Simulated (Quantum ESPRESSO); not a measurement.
# H-terminated C(111) films: ionisation potential against thickness (PBEsol, Quantum ESPRESSO)

How thick must H-terminated C(111) films be for steady band edges?

All values are computed: Quantum ESPRESSO 7.5, PBEsol, plane waves, scalar-relativistic unless marked; slabs or sheets with vacuum, the vacuum level from the planar mean of the electrostatic potential. 1×1 cells on a fixed bulk lattice, relaxed; L is the slab's thickness including one mean plane spacing.

| L (Å) | planes | ionisation potential (eV) | affinity (eV) | gap (eV) |
| --- | --- | --- | --- | --- |
| 3.5 | 4 | 4.12 | 1.04 | 3.08 |
| 5.6 | 6 | 3.85 | 0.91 | 2.94 |
| 7.6 | 8 | 3.70 | 0.84 | 2.86 |
| 9.7 | ? | ? | ? | ? |
| 13.8 | 14 | 3.52 | 0.80 | 2.72 |
| 17.9 | 18 | 3.47 | 0.81 | 2.66 |

**Fit.** The values drift one way, so interpolate between the two neighbouring rows in 1/L. The withheld thickness lies (1/7.6 − 1/9.7) / (1/7.6 − 1/13.8) = 0.48 of the way from the thinner to the thicker. The gap goes from 3.08 to 2.66 eV, closing as confinement weakens. In the thickest slab the lowest empty level (38 % in the top region, 0 % in the middle) keeps to the faces, so a surface state forms that edge.

**The withheld row.** The prediction is 3.70 + 0.48 × (3.52 − 3.70) = 3.61 eV. The run gave planes 10, ionisation potential 3.63 eV, affinity 0.80 eV, gap 2.83 eV. The miss in ionisation potential is +0.02 eV, small against the step between those rows. The mean of the shown rows would have missed by -0.10 eV.

Kohn–Sham gaps are too small, so the affinities are too large and the ionisation potentials usually too small; differences between like compounds are more trustworthy than the values.

Wall times in the study that this comes from, which may hold more runs than are used here (PBEsol, cutoff 544.2 eV), on shared hosts:

| program | run | formula | atoms | k-mesh | hardware | runs | wall time |
| --- | --- | --- | --- | --- | --- | --- | --- |
| Quantum ESPRESSO's pw.x | relaxation of atoms | HC2; HC4 | 6 to 10 | 12×12×1 | 4 MPI ranks of Arm Neoverse V2 | 2 | 36 to 92 s each |
| Quantum ESPRESSO's pw.x | SCF | HC2; HC4 | 6 to 10 | 12×12×1 | 4 MPI ranks of Arm Neoverse V2 | 2 | 11 to 21 s each |
| Quantum ESPRESSO's pp.x and average.x | post-processing | HC2; HC4 | 6 to 10 | 12×12×1 | 1 thread of Arm Neoverse V2 | 2 | 1.2 to 1.3 s each |
| Quantum ESPRESSO's pw.x | bands at fixed density | HC2; HC4 | 6 to 10 | – | 4 MPI ranks of Arm Neoverse V2 | 2 | 8.2 to 17 s each |
| Quantum ESPRESSO's pw.x | relaxation of atoms | HC3 | 8 | 12×12×1 | 4 MPI ranks of Intel Xeon Platinum 8488C (Sapphire Rapids) | 1 | 38 s |
| Quantum ESPRESSO's pw.x | SCF | HC3 | 8 | 12×12×1 | 4 MPI ranks of Intel Xeon Platinum 8488C (Sapphire Rapids) | 1 | 10 s |
| Quantum ESPRESSO's pp.x and average.x | post-processing | HC3 | 8 | 12×12×1 | 1 thread of Intel Xeon Platinum 8488C (Sapphire Rapids) | 1 | 2.7 s |
| Quantum ESPRESSO's pw.x | bands at fixed density | HC3 | 8 | – | 4 MPI ranks of Intel Xeon Platinum 8488C (Sapphire Rapids) | 1 | 8.9 s |
| Quantum ESPRESSO's pw.x | relaxation of atoms | HC5; HC7 | 12 to 16 | 12×12×1 | 4 MPI ranks of Arm Neoverse V1 | 2 | 2.9 to 5.9 min each |
| Quantum ESPRESSO's pw.x | SCF | HC5; HC7 | 12 to 16 | 12×12×1 | 4 MPI ranks of Arm Neoverse V1 | 2 | 38 to 70 s each |
| Quantum ESPRESSO's pp.x and average.x | post-processing | HC5; HC7 | 12 to 16 | 12×12×1 | 1 thread of Arm Neoverse V1 | 2 | 1.3 s each |
| Quantum ESPRESSO's pw.x | bands at fixed density | HC5; HC7 | 12 to 16 | – | 4 MPI ranks of Arm Neoverse V1 | 2 | 28 to 47 s each |
| Quantum ESPRESSO's pw.x | relaxation of atoms | HC9 | 20 | 12×12×1 | 4 MPI ranks of AMD EPYC 9B45 (Zen 5) | 1 | 2.8 min |
| Quantum ESPRESSO's pw.x | SCF | HC9 | 20 | 12×12×1 | 4 MPI ranks of AMD EPYC 9B45 (Zen 5) | 1 | 31 s |
| Quantum ESPRESSO's pp.x and average.x | post-processing | HC9 | 20 | 12×12×1 | 1 thread of AMD EPYC 9B45 (Zen 5) | 1 | 2.5 s |
| Quantum ESPRESSO's pw.x | bands at fixed density | HC9 | 20 | – | 4 MPI ranks of AMD EPYC 9B45 (Zen 5) | 1 | 21 s |

Each time is that of one step. Some steps read the files of earlier runs, which need not all be listed here.
